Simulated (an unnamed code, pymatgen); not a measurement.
## What cell gives these lines?

The list is the powder pattern of one crystalline phase, taken with neutrons of λ = 2.52 Å (absorption by In left out). Its formula is InH2O2.

The pattern is calculated, not measured: kinematic powder neutron diffraction, constant wavelength, bound coherent scattering lengths of natural elements, Lorentz factor 1/(sin² θ cos θ), nuclear scattering alone (pymatgen; isotropic B of 0.94 Å² (In), 1.48 Å² (O) and 2.62 Å² (H)). In this Laue class inequivalent planes fall at the same angle; a line is named by one strong member, which may differ between radiations. Listed are lines of intensity 1 or more between 5° and 120°.

| 2θ (°) | I |
| --- | --- |
| 28.385 | 78.0 |
| 45.725 | 2.1 |
| 54.698 | 31.2 |
| 58.729 | 8.9 |
| 77.455 | 100.0 |
| 84.587 | 16.3 |
| 91.484 | 58.8 |
| 94.706 | 1.6 |
| 109.135 | 13.5 |
| 112.578 | 80.0 |
| 112.742 | 21.6 |

**Task.** Index the lines, give the cell and say what the absences tell of the space group.

A cell with hexagonal axes accounts for every line: 1/d² = 4(h² + hk + k²)/(3a²) + l²/c². Least squares over the listed lines gives 4/(3a²) = 0.095078 and 1/c² = 0.037865 Å⁻².

| 2θ (°) | 1/d² obs | hkl | 1/d² calc |
| --- | --- | --- | --- |
| 28.385 | 0.03786 | 001 | 0.03786 |
| 45.725 | 0.09508 | 100 | 0.09508 |
| 54.698 | 0.13294 | 101 | 0.13294 |
| 58.729 | 0.15146 | 002 | 0.15146 |
| 77.455 | 0.24653 | 012 | 0.24654 |
| 84.587 | 0.28523 | 110 | 0.28523 |
| 91.484 | 0.32310 | 111 | 0.32310 |
| 94.706 | 0.34078 | 003 | 0.34078 |
| 109.135 | 0.41818 | 201 | 0.41818 |
| 112.578 | 0.43586 | 103 | 0.43586 |
| 112.742 | 0.43669 | 112 | 0.43669 |

Cell: a = 3.7448 Å, c = 5.1391 Å; volume 62.4 Å³.

In the true structure no condition holds for general hkl: the lattice is primitive. The space group sets no further condition on zones or rows. Absences alone leave P3, P-3, P312, P321, P3m1, P31m, P-31m, P-3m1, P6, P-6, P6/m, P622, P6mm, P-6m2, P-62m and P6/mmm; intensities must choose among them.

In the model, 1 formula unit of InH2O2 fills the cell, 12.5 Å³ a site, density 3.96 g/cm³.

The pattern was computed from this structure, InH2O2, P-3m1 (no. 164):

```
site  atom    x    y       z
  1a    In    0    0       0
  2d     O  2/3  1/3  0.7882
  2d     H  2/3  1/3  0.5971
```

The structure is made up (other elements in a known structure type) and was relaxed with DFT (PBE) in that symmetry; it need not be stable.

Run times and hardware (InH2O2), all on 4 threads of Arm Neoverse V2, shared host:

| program | run | level | atoms | k-mesh | cutoff | wall time |
| --- | --- | --- | --- | --- | --- | --- |
| pymatgen | neutron powder pattern | – | – | – | – | 1.2 s |
| unnamed code | cell relaxation | PBE | 5 | 9×9×6 | 420 eV | 8.9 s |

[Logs are printed without paths, hosts, clocks, repeated set-up lines and the standing remarks that a program may print on its own settings, such as how far it seeks lower states.]

[A formula made up here can match a known compound.]
